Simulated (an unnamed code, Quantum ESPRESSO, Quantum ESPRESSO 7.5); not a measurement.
## germanene, 1 layer: biaxial strain by an ASE script

How do the band edges of germanene, 1 layer move against the vacuum when the sheet is stretched?

Main program and level: Quantum ESPRESSO 7.5; plane-wave DFT, PBE, GBRV ultrasoft pseudopotentials (geometry by the unnamed code with PAW datasets; geometry under PBE).

## (1) The starting structure

The cell holds 2 atoms: 2 Ge. Cell: a = 4.060 Å, b = 4.060 Å, c = 15.690 Å, α = 90.0°, β = 90.0°, γ = 120.0°. It derives from Ge. Vacuum lies along c.

## (2) Geometry from the unnamed code

The geometry comes first, from a plane-wave PAW code, so that the later runs on this slab share one structure.

Input file input.yaml:

```yaml
crystal:
  lattice:
    - [4.06, 0.0, 0.0]
    - [-2.03, 3.5160631394, 0.0]
    - [0.0, 0.0, 15.69]
  atoms:
    - { symbol: Ge, position: [0.6666666667, 0.3333333333, 0.4780114723] }
    - { symbol: Ge, position: [0.3333333333, 0.6666666667, 0.5219885277] }
kpoints:
  mp_grid: { grid: [12, 12, 1] }
hamiltonian:
  xc: pbe
scf:
  occupations: { method: fermi_dirac, width: 0.05 }
  convergence: { dr2_threshold: 1.0e-08 }
efield:
  axis: 3
  dipole_correction: true
  ramp_position: 0.97
  ramp_width: 0.04
relax:
  f_tol: 0.01
  cell: { fix: [c, alpha, beta] }
output:
  write_potential: true
  write_density: true
  volumetric_format: npy
```

Run with:

```bash
dft run input.yaml --threads 2 --pin off --max-ram 4096MiB --backend cpu --events-out ev --progress --plain --runs-dir out
```

Numbers of over 12 decimals in the logs are rounded to 6 here.

What it wrote:

```text
Warning: relax.cell: scf.convergence.dr2_threshold = 1e-8 eV is looser than the 2e-10 eV advised for a relaxation that steers and ends on the stress (1e-10 eV for each atom of the cell: 2). What an SCF threshold leaves in a stress goes as its square root, and in the free energy as the threshold itself, and one threshold admits the most on a small cell: [figures from the program's tests cut] Set scf.convergence.dr2_threshold to 2e-10 eV or tighter. The threshold is an SCF's pass mark: one that does not reach it within its budget of iterations ends unconverged, or closes short of it on a stop that the run arms, and scf.convergence.dr2_threshold's page says what that costs each kind of run
Engine: dft, aarch64-unknown-linux-gnu
Pseudopotentials: kind: paw
Pseudopotential: Ge, paw, valence charge 14, recommended cutoff 420 eV (normal), Ge.paw
Functional definition: PBE
  parameter kappa = 0.804
  parameter beta = 0.066725
  exchange = pbe_x(kappa = kappa, mu = beta*pi^2/3)
  correlation = pbe_c(beta = beta)
Crystal: 2 atoms, lattice volume = 223.978 Å³
Basis set: ecut = 420 eV, 4385 PW (Γ), exchange–correlation on 60×60×216 points (8 copies of the dense FFT grid, shifted against one another)
Bands: 18, of which v1, the nominal top of the filled ones, is band 14 counted from 1 (13 counted from 0)
Symmetry: 6 space group operations
k-points: 19 of 144 (time reversal used)
Non-local potential: Ge, projectors of the file, l = 0: 2, l = 1: 2, l = 2: 3, l = 3: 1
PAW form: soft (Blöchl's): semilocal exchange-correlation on the pseudo side does not see the compensation charge
PAW one-centre angular grid: Ge, 590 points (default); XC on 64 Gauss nodes
Initial density: superposition of atomic densities (neutral atoms: chi_scale 0, normalization atom), corrected by the library's trained network
Initial wavefunctions: pseudopotential atomic-orbital guess
Functional: x = pbe(κ = 0.804, μ = 0.219515), c = pbe(β = 0.066725)
SCF iter   1: F=—  HF=-8589.010363 eV  |F-HF|=—  |Δ(HF+E_count)|=         —  Δρ=1.03e-3  dr2=3.50e-3  ethr=1.77e-3  p=0.000 e·Å  D=9.86e-5 V/Å  ΔV_dip=-0.00 eV  dr2_dipole=2.38e-8  V_vac-E_F(+/−)=4.44/4.45 eV  ⟨swp⟩=6.5  Hψ=1746  notcnv=0
efield: sawtooth ramp at fractional position 0.9700 (set: `efield.ramp_position`, or a place that a band, a saddle search or an elastic batch's reference lends), width 0.0400; the density the first Hamiltonian is built on has a dipole p = 0.000 e·Å; the dipole correction subtracts the counter field D = 9.86e-5 V/Å, which shifts the + side's vacuum level by -0.00 eV against the − side's; the planar-averaged density in the ramp window peaks in size at 1.5e-5 e/Å³
preconditioner: auto → LDOS  [metal: Δε(μ)=0.000 eV  Ē_g=8.396 eV  σ=0.050 eV  W_gap=0.00  n_scr=26 (ndim 8)  ℏωp=7.0 eV  f_vac=0.712  D(μ)=0.28/eV (n_scr^D=2)  β→1.0]
SCF iter   2: F=—  HF=-8589.010187 eV  |F-HF|=—  |Δ(HF+E_count)|=   1.76e-4  Δρ=4.96e-4  dr2=4.11e-4  ethr=1.25e-5  p=-0.000 e·Å  D=-2.73e-5 V/Å  ΔV_dip=0.00 eV  dr2_dipole=1.95e-8  V_vac-E_F(+/−)=4.48/4.48 eV  ⟨swp⟩=2.1  Hψ=837  notcnv=0
SCF iter   3: F=—  HF=-8589.010057 eV  |F-HF|=—  |Δ(HF+E_count)|=   1.30e-4  Δρ=1.32e-4  dr2=4.18e-5  ethr=1.47e-6  p=0.000 e·Å  D=2.86e-5 V/Å  ΔV_dip=-0.00 eV  dr2_dipole=1.87e-8  V_vac-E_F(+/−)=4.48/4.48 eV  ⟨swp⟩=2.0  Hψ=645  notcnv=0
SCF iter   4: F=—  HF=-8589.010011 eV  |F-HF|=—  |Δ(HF+E_count)|=   4.63e-5  Δρ=3.47e-5  dr2=2.73e-6  ethr=1.49e-7  p=-0.000 e·Å  D=-1.20e-5 V/Å  ΔV_dip=0.00 eV  dr2_dipole=1.76e-9  V_vac-E_F(+/−)=4.47/4.47 eV  ⟨swp⟩=2.0  Hψ=609  notcnv=0
SCF iter   5: F=—  HF=-8589.010028 eV  |F-HF|=—  |Δ(HF+E_count)|=   1.69e-5  Δρ=6.55e-6  dr2=9.55e-8  ethr=9.73e-9  p=0.000 e·Å  D=1.23e-6 V/Å  ΔV_dip=-0.00 eV  dr2_dipole=6.80e-10  V_vac-E_F(+/−)=4.47/4.47 eV  ⟨swp⟩=2.0  Hψ=609  notcnv=0
SCF iter   6: F=-8589.010028 eV  HF=-8589.010028 eV  |F-HF|=3.21e-8  |Δ(HF+E_count)|=   2.10e-7  Δρ=1.98e-6  dr2=8.31e-9  ethr=3.57e-11  p=-0.000 e·Å  D=-7.28e-6 V/Å  ΔV_dip=0.00 eV  dr2_dipole=2.60e-10  V_vac-E_F(+/−)=4.47/4.47 eV  ⟨swp⟩=8.9  Hψ=1968  notcnv=0
SCF 1 converged in 6 iterations: F = -8589.010028 eV  dr2 = 8.31e-9
  greatest PAW one-centre occupation: 0.998 electrons in one spin orbital (limit 2), on the Ge atom at site 1 (counted from 0), in its partial waves of l = 2
relax step   1: F+E_penalty+E_count = -8589.01002779 eV  Δ(F+E_penalty+E_count) = +0.000e0 eV  max|allowed force component| = 6.438e-2 eV/Å  Δτ_max = 0.0000 Å  P = -0.138 GPa  Ω = 223.978 Å³  fix = [c, alpha, beta]  reactions: c -0.032 GPa  (6 SCF iters, accepted)
Crystal: 2 atoms, lattice volume = 223.003 Å³
Initial density: handed on by an earlier stage of this run
Initial wavefunctions: those handed on with the density
iter 1 solved again at ethr=1.59e-7 eV; its pass at ethr=3.10e-3 eV (dr2=4.45e-5 eV) is discarded
SCF iter   1: F=—  HF=-8589.011286 eV  |F-HF|=—  |Δ(HF+E_count)|=         —  Δρ=1.70e-4  dr2=4.36e-5  ethr=1.59e-7  p=-0.000 e·Å  D=-8.03e-6 V/Å  ΔV_dip=0.00 eV  dr2_dipole=2.82e-10  V_vac-E_F(+/−)=4.47/4.47 eV  ⟨swp⟩=3.0  Hψ=2095  notcnv=0
efield: sawtooth ramp at fractional position 0.9700 (set: `efield.ramp_position`, or a place that a band, a saddle search or an elastic batch's reference lends), width 0.0400; the density the first Hamiltonian is built on has a dipole p = -0.000 e·Å; the dipole correction subtracts the counter field D = -8.03e-6 V/Å, which shifts the + side's vacuum level by +0.00 eV against the − side's; the planar-averaged density in the ramp window peaks in size at 1.2e-5 e/Å³
preconditioner: auto → LDOS  [metal: Δε(μ)=0.485 eV  Ē_g=22.367 eV  σ=0.050 eV  W_gap=0.50  n_scr=26 (ndim 8)  ℏωp=13.2 eV  f_vac=0.709  D(μ)=0.28/eV (n_scr^D=2)  β→1.0]
SCF iter   2: F=—  HF=-8589.011280 eV  |F-HF|=—  |Δ(HF+E_count)|=   5.02e-6  Δρ=4.34e-5  dr2=5.30e-6  ethr=1.56e-7  p=0.000 e·Å  D=8.30e-7 V/Å  ΔV_dip=-0.00 eV  dr2_dipole=7.43e-10  V_vac-E_F(+/−)=4.47/4.47 eV  ⟨swp⟩=2.5  Hψ=592  notcnv=0
SCF iter   3: F=—  HF=-8589.011295 eV  |F-HF|=—  |Δ(HF+E_count)|=   1.47e-5  Δρ=1.22e-5  dr2=4.34e-7  ethr=1.89e-8  p=-0.000 e·Å  D=-1.02e-5 V/Å  ΔV_dip=0.00 eV  dr2_dipole=8.04e-10  V_vac-E_F(+/−)=4.47/4.47 eV  ⟨swp⟩=2.0  Hψ=593  notcnv=0
SCF iter   4: F=—  HF=-8589.011295 eV  |F-HF|=—  |Δ(HF+E_count)|=   2.38e-8  Δρ=2.11e-6  dr2=1.24e-8  ethr=1.55e-9  p=-0.000 e·Å  D=-9.27e-7 V/Å  ΔV_dip=0.00 eV  dr2_dipole=3.34e-10  V_vac-E_F(+/−)=4.47/4.47 eV  ⟨swp⟩=2.0  Hψ=593  notcnv=0
SCF iter   5: F=-8589.011295 eV  HF=-8589.011295 eV  |F-HF|=1.35e-9  |Δ(HF+E_count)|=   4.22e-9  Δρ=6.39e-7  dr2=1.06e-9  ethr=3.57e-11  p=-0.000 e·Å  D=-6.61e-6 V/Å  ΔV_dip=0.00 eV  dr2_dipole=1.06e-10  V_vac-E_F(+/−)=4.47/4.47 eV  ⟨swp⟩=7.9  Hψ=1923  notcnv=0
SCF 2 converged in 5 iterations: F = -8589.011295 eV  dr2 = 1.06e-9
relax step   2: F+E_penalty+E_count = -8589.01129519 eV  Δ(F+E_penalty+E_count) = -1.267e-3 eV  max|allowed force component| = 1.826e-2 eV/Å  Δτ_max = 0.0047 Å  P = -0.061 GPa  Ω = 223.003 Å³  energy of the carried Pulay correction = +3.223e-5 eV  fix = [c, alpha, beta]  reactions: c -0.009 GPa  (5 SCF iters, accepted)
Crystal: 2 atoms, lattice volume = 222.086 Å³
iter 1 solved again at ethr=1.44e-7 eV; its pass at ethr=3.10e-3 eV (dr2=4.03e-5 eV) is discarded
SCF iter   1: F=—  HF=-8589.011582 eV  |F-HF|=—  |Δ(HF+E_count)|=         —  Δρ=1.09e-4  dr2=4.21e-5  ethr=1.44e-7  p=-0.000 e·Å  D=-6.79e-6 V/Å  ΔV_dip=0.00 eV  dr2_dipole=1.11e-10  V_vac-E_F(+/−)=4.48/4.48 eV  ⟨swp⟩=2.9  Hψ=2038  notcnv=0
efield: sawtooth ramp at fractional position 0.9700 (set: `efield.ramp_position`, or a place that a band, a saddle search or an elastic batch's reference lends), width 0.0400; the density the first Hamiltonian is built on has a dipole p = -0.000 e·Å; the dipole correction subtracts the counter field D = -6.79e-6 V/Å, which shifts the + side's vacuum level by +0.00 eV against the − side's; the planar-averaged density in the ramp window peaks in size at 1.2e-5 e/Å³
preconditioner: auto → LDOS  [metal: Δε(μ)=0.485 eV  Ē_g=22.383 eV  σ=0.050 eV  W_gap=0.50  n_scr=26 (ndim 8)  ℏωp=13.2 eV  f_vac=0.709  D(μ)=0.28/eV (n_scr^D=2)  β→1.0]
SCF iter   2: F=—  HF=-8589.011568 eV  |F-HF|=—  |Δ(HF+E_count)|=   1.36e-5  Δρ=5.08e-5  dr2=9.31e-6  ethr=1.44e-7  p=-0.000 e·Å  D=-1.39e-6 V/Å  ΔV_dip=0.00 eV  dr2_dipole=3.01e-10  V_vac-E_F(+/−)=4.47/4.47 eV  ⟨swp⟩=2.5  Hψ=598  notcnv=0
SCF iter   3: F=—  HF=-8589.011583 eV  |F-HF|=—  |Δ(HF+E_count)|=   1.46e-5  Δρ=8.88e-6  dr2=1.72e-7  ethr=3.32e-8  p=-0.000 e·Å  D=-7.16e-6 V/Å  ΔV_dip=0.00 eV  dr2_dipole=1.53e-10  V_vac-E_F(+/−)=4.47/4.47 eV  ⟨swp⟩=2.5  Hψ=593  notcnv=0
SCF iter   4: F=—  HF=-8589.011583 eV  |F-HF|=—  |Δ(HF+E_count)|=   1.06e-8  Δρ=2.15e-6  dr2=7.46e-9  ethr=3.57e-11  p=-0.000 e·Å  D=-2.44e-6 V/Å  ΔV_dip=0.00 eV  dr2_dipole=1.34e-10  V_vac-E_F(+/−)=4.47/4.47 eV  ⟨swp⟩=6.9  Hψ=2218  notcnv=0
SCF iter   5: F=-8589.011583 eV  HF=-8589.011583 eV  |F-HF|=1.46e-9  |Δ(HF+E_count)|=   6.67e-9  Δρ=5.65e-7  dr2=4.78e-10  ethr=2.66e-11  p=-0.000 e·Å  D=-5.42e-6 V/Å  ΔV_dip=0.00 eV  dr2_dipole=1.32e-11  V_vac-E_F(+/−)=4.47/4.47 eV  ⟨swp⟩=7.4  Hψ=1842  notcnv=0
SCF 3 converged in 5 iterations: F = -8589.011583 eV  dr2 = 4.78e-10
relax step   3: F+E_penalty+E_count = -8589.01158260 eV  Δ(F+E_penalty+E_count) = -2.874e-4 eV  max|allowed force component| = 7.454e-4 eV/Å  Δτ_max = 0.0010 Å  P = +0.003 GPa  Ω = 222.086 Å³  energy of the carried Pulay correction = +6.267e-5 eV  fix = [c, alpha, beta]  reactions: c -0.001 GPa  (5 SCF iters, accepted)
Initial wavefunctions: pseudopotential atomic-orbital guess (no wavefunctions were taken with the density)
iter 1 solved again at ethr=1.73e-7 eV; its pass at ethr=3.10e-3 eV (dr2=4.86e-5 eV) is discarded
SCF iter   1: F=—  HF=-8589.011506 eV  |F-HF|=—  |Δ(HF+E_count)|=         —  Δρ=2.82e-6  dr2=4.74e-9  ethr=1.73e-7  p=-0.000 e·Å  D=-5.42e-6 V/Å  ΔV_dip=0.00 eV  dr2_dipole=2.37e-11  V_vac-E_F(+/−)=4.47/4.47 eV  ⟨swp⟩=3.5  Hψ=2659  notcnv=0
efield: sawtooth ramp at fractional position 0.9700 (set: `efield.ramp_position`, or a place that a band, a saddle search or an elastic batch's reference lends), width 0.0400; the density the first Hamiltonian is built on has a dipole p = -0.000 e·Å; the dipole correction subtracts the counter field D = -5.42e-6 V/Å, which shifts the + side's vacuum level by +0.00 eV against the − side's; the planar-averaged density in the ramp window peaks in size at 1.2e-5 e/Å³
eigensolver tolerance schedule: the retry pair's looser diagonalisation over-reported the residual by 10241.85 of it (diagonalisation noise at 1.34 of the residual, at the tolerance the schedule requests for it); recorded, not acted on — ethr = c·dr2/N_el stays at c = 1.0e-1
preconditioner: auto → LDOS  [metal: Δε(μ)=0.481 eV  Ē_g=22.380 eV  σ=0.050 eV  W_gap=0.50  n_scr=26 (ndim 8)  ℏωp=13.2 eV  f_vac=0.710  D(μ)=0.28/eV (n_scr^D=2)  β→1.0]
SCF iter   2: F=—  HF=-8589.011519 eV  |F-HF|=—  |Δ(HF+E_count)|=   1.28e-5  Δρ=7.12e-7  dr2=1.30e-9  ethr=1.69e-11  p=-0.000 e·Å  D=-2.96e-6 V/Å  ΔV_dip=0.00 eV  dr2_dipole=8.83e-11  V_vac-E_F(+/−)=4.47/4.47 eV  ⟨swp⟩=8.3  Hψ=2727  notcnv=0
SCF iter   3: F=-8589.011519 eV  HF=-8589.011519 eV  |F-HF|=1.01e-9  |Δ(HF+E_count)|=  4.37e-10  Δρ=4.75e-7  dr2=6.73e-10  ethr=4.63e-12  p=-0.000 e·Å  D=-6.56e-6 V/Å  ΔV_dip=0.00 eV  dr2_dipole=8.79e-11  V_vac-E_F(+/−)=4.47/4.47 eV  ⟨swp⟩=5.2  Hψ=1909  notcnv=0
SCF 4 converged in 3 iterations: F = -8589.011519 eV  dr2 = 6.73e-10
relax step   4: F+E_penalty+E_count = -8589.01151913 eV  Δ(F+E_penalty+E_count) = +6.347e-5 eV  max|allowed force component| = 7.349e-4 eV/Å  Δτ_max = 0.0000 Å  P = +0.003 GPa  Ω = 222.086 Å³  fix = [c, alpha, beta]  reactions: c -0.000 GPa  stress off target by 3.94e-3 GPa on what of the cell is left free  SCF on the basis re-selected at this cell (its energy is not comparable with the rows above)  (3 SCF iters)
basis re-selected at this cell: Δ(F+E_penalty+E_count) = +6.347e-5 eV, ΔP = +0.000 GPa vs the last step (what re-selecting the basis moved, of the pressure what is left beyond the Pulay correction that the steps carried, after the strain that the cell walked since its last selection, with what the two solves' SCF thresholds leave and, on support functions, any second-order correction that the steps lacked; it is no m [...]
SCF converged after 3 iterations
Free energy (F): -8589.011519 eV
Harris-Foulkes:  -8589.011519 eV  (|F-HF|=1.01e-9)
Internal energy: -8589.009584 eV  (E = F + TS)
E sigma→0 (E₀):  -8589.010551 eV
Entropy (-TS):   -0.001935 eV (-0.968 meV/atom)
Fermi energy:    -1.865062 eV
Dipole field:    D = 0.000005 V/Å  (p = 0.000007 e·Å, saw-weighted, corrected)
Work function:   Φ+ = 4.4677 eV   Φ− = 4.4678 eV
Levels:          The Fermi level and band energies are counted from a zero that moves with the ramp; work functions are not
--- Per-component energies (eV) ---
  E_band       = -579.018427
  E_kinetic    = 219.987986
  E_local      = -14733.735915  (includes V_loc(G=0)·N_el)
  E_nonlocal   = 834.227719
  E_hartree    = 6923.843457
  E_xc         = -149.451260
  E_vxc        = -126.710762  (∫ρ·V_xc dr)
  E_paw        = -4036.754961  (= ΣΔE_a)
  E_vpaw       = -620.473623  (= ΣTr[D̂ρ^β])
  E_aug_tail   = 0.000614  (compensation charges beyond the density's cutoff)
  E_efield     = 0.000000  (sawtooth field / dipole correction)
  E_vefield    = -0.000024  (∫n·V_field dr)
  E_ewald      = 2352.872776
  E_smearing   = -0.001935  (= −TS)
  E_closure    = -0.000000  (closes the sum)
  Σ components = -8589.011519   (vs F -8589.011519, Δ=0.00e0)
--- Forces (eV/Å), atoms counted from 1 ---
  atom   1  Ge     0.00000000    -0.00000000     0.00072979
  atom   2  Ge    -0.00000000     0.00000000    -0.00074003
  max |Σ_I F_I| component: 1.02e-5 eV/Å
--- Stress (GPa, compression-positive) ---
        0.003945       0.000000      -0.000000
        0.000000       0.003945       0.000000
       -0.000000       0.000000      -0.000202
  P = ⅓ Tr σ = 0.0026 GPa (0.026 kbar)
--- Band table (eV; the first three rows and the last of 19) ---
  k-point 0: bands = [... 10 lower, -13.1271, -5.3843, -2.3461, -2.3461, -1.3948, 0.4559, 1.9895, 1.9895]
  k-point 1: bands = [... 10 lower, -13.0515, -5.4451, -3.2075, -2.5033, -0.5247, 0.4909, 1.8923, 2.2775]
  k-point 2: bands = [... 10 lower, -12.8263, -5.8582, -3.9431, -2.8652, 0.0863, 0.5507, 2.1443, 2.8240]
  k-point 18: bands = [... 10 lower, -10.1000, -10.1000, -5.5863, -1.8651, -1.8650, 2.5501, 4.3463, 4.3463]
--- Relaxed structure (3 steps of the walk, 3 accepted, 1 SCFs on fresh bases) ---
  F+E_penalty+E_count = -8589.01151913 eV   max|allowed force component| = 7.349e-4 eV/Å   (the final SCF, on the basis selected at the relaxed cell)
  cell:  # Å, volume = 222.0864 Å³
    - [4.042818, -1.2717211041292174e-18, 0]
    - [-2.021409, 3.501183, 0]
    - [0, 0, 15.69]
  atoms:
    - { symbol: Ge, position: [0.666667, 0.333333, 0.478374] }
    - { symbol: Ge, position: [0.333333, 0.666667, 0.521626] }
```

The job ended after 11 s (2 threads of Arm Neoverse V1, shared host; peak memory 0.42 GiB).

The steps of the relaxation:

| step | energy less that of the first step (eV) | largest force component (eV/Å) | pressure (GPa) | volume (Å³) |
| --- | --- | --- | --- | --- |
| 1 | 0.0000 | 0.0644 | -0.14 | 223.98 |
| 2 | -0.0013 | 0.0183 | -0.06 | 223.00 |
| 3 | -0.0016 | 0.0007 | 0.00 | 222.09 |
| 4* | -0.0015 | 0.0007 | 0.00 | 222.09 |

Relaxation steps marked * repeat the geometry before them on a plane-wave basis chosen anew for their cell, so energy and pressure can jump there.

| cell as run | before | after | change |
| --- | --- | --- | --- |
| a (Å) | 4.060 | 4.043 | -0.4 % |
| b (Å) | 4.060 | 4.043 | -0.4 % |

Final coordinates:

```xyz
2
Lattice="4.0428 0.0000 0.0000 -2.0214 3.5012 0.0000 0.0000 0.0000 15.6900" Properties=species:S:1:pos:R:3
Ge    2.0214    1.1671    7.5057
Ge    0.0000    2.3341    8.1843
```

Numbers from this step:

```
free energy                     : -8589.0115 eV
energy at zero smearing         : -8589.0106 eV
smearing term TS                : 0.001935 eV
Fermi energy                    : -1.865 eV
gap by band count               : 9.36e-6 eV
symmetry operations             : 6
work function of the upper face : 4.468 eV
work function of the lower face : 4.468 eV
dipole along the normal         : 6.64e-6 e·Å
```

[end of part 1 of 2]

[Logs are printed without paths, hosts, clocks, repeated set-up lines and the standing remarks that a program may print on its own settings, such as how far it seeks lower states.]

[Hosts, paths, dates, database ids (printed as entryN), source tags and the programs' standing remarks are cut or masked in the printed files.]

[Maps of the electrostatic potential energy from the unnamed code leave out the sawtooth potential of an applied field or a dipole correction, so their vacuum need not be flat; planar profiles and work functions include it.]
